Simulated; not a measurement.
### Gap series from Co(0001) / 4.0 Å vacuum / Co(0001)

The cell holds 24 atoms: 24 Co. Cell: a = 2.505 Å, b = 2.505 Å, c = 62.982 Å, α = 90.0°, β = 90.0°, γ = 120.0°. It derives from Co. Regions: left lead, 12 atoms (12 Co); right lead, 12 atoms (12 Co). Vacuum lies along c.

| Quantity | Value |
| --- | --- |
| method | plane-wave DFT, PBE, PAW files, collinear spin; density and current solved under bias between two reservoirs (Landauer), atoms on ideal sites; PAW set soft_1 (and 2 further levels or steps) |
| program | unnamed code |
| settings of one run | cutoff 420 eV, 9×9×1 k-mesh, Fermi-Dirac occupations, smearing width 0.1 eV, left face Co(0001), right face Co(0001), gap 4 A, plane to plane, PAW set soft 1, starting moments on Co, summing to 48 μB |
| cost | 2 runs, 51 min in all on 4 threads of Arm Neoverse V1, shared host (the runs of this entry) |
| notes | The run is spin-polarised, with a total moment of 38.44 μB a cell (absolute 42.69). The program’s warnings: xc potential rough in thin density. That is far under a work function; overlap of the surface potentials can’t be assumed to explain it, and resonant states of the two faces may carry the current. One magnetic start was tried, and the two spins conduct in parallel without mixing. |
| I/V at 0.4 V, gap 4 Å | 0.1629 G0 per cell |
| I/V at 0.4 V, gap 5.5 Å | 0.01930 G0 per cell |
| decay constant β between the two widest gaps | 1.42 Å⁻¹ |
| apparent barrier ħ²β²/8m from the widest gaps | 1.93 eV |

Between the two widest gaps the current (at 0.4 V) falls by a factor of 4.1 per ångström (β = 1.4 Å⁻¹), an apparent barrier of 1.9 eV. The gaps are counted from plane to plane of nuclei.

[Hosts, paths, dates, database ids (printed as entryN), source tags and the programs' standing remarks are cut or masked in the printed files.]
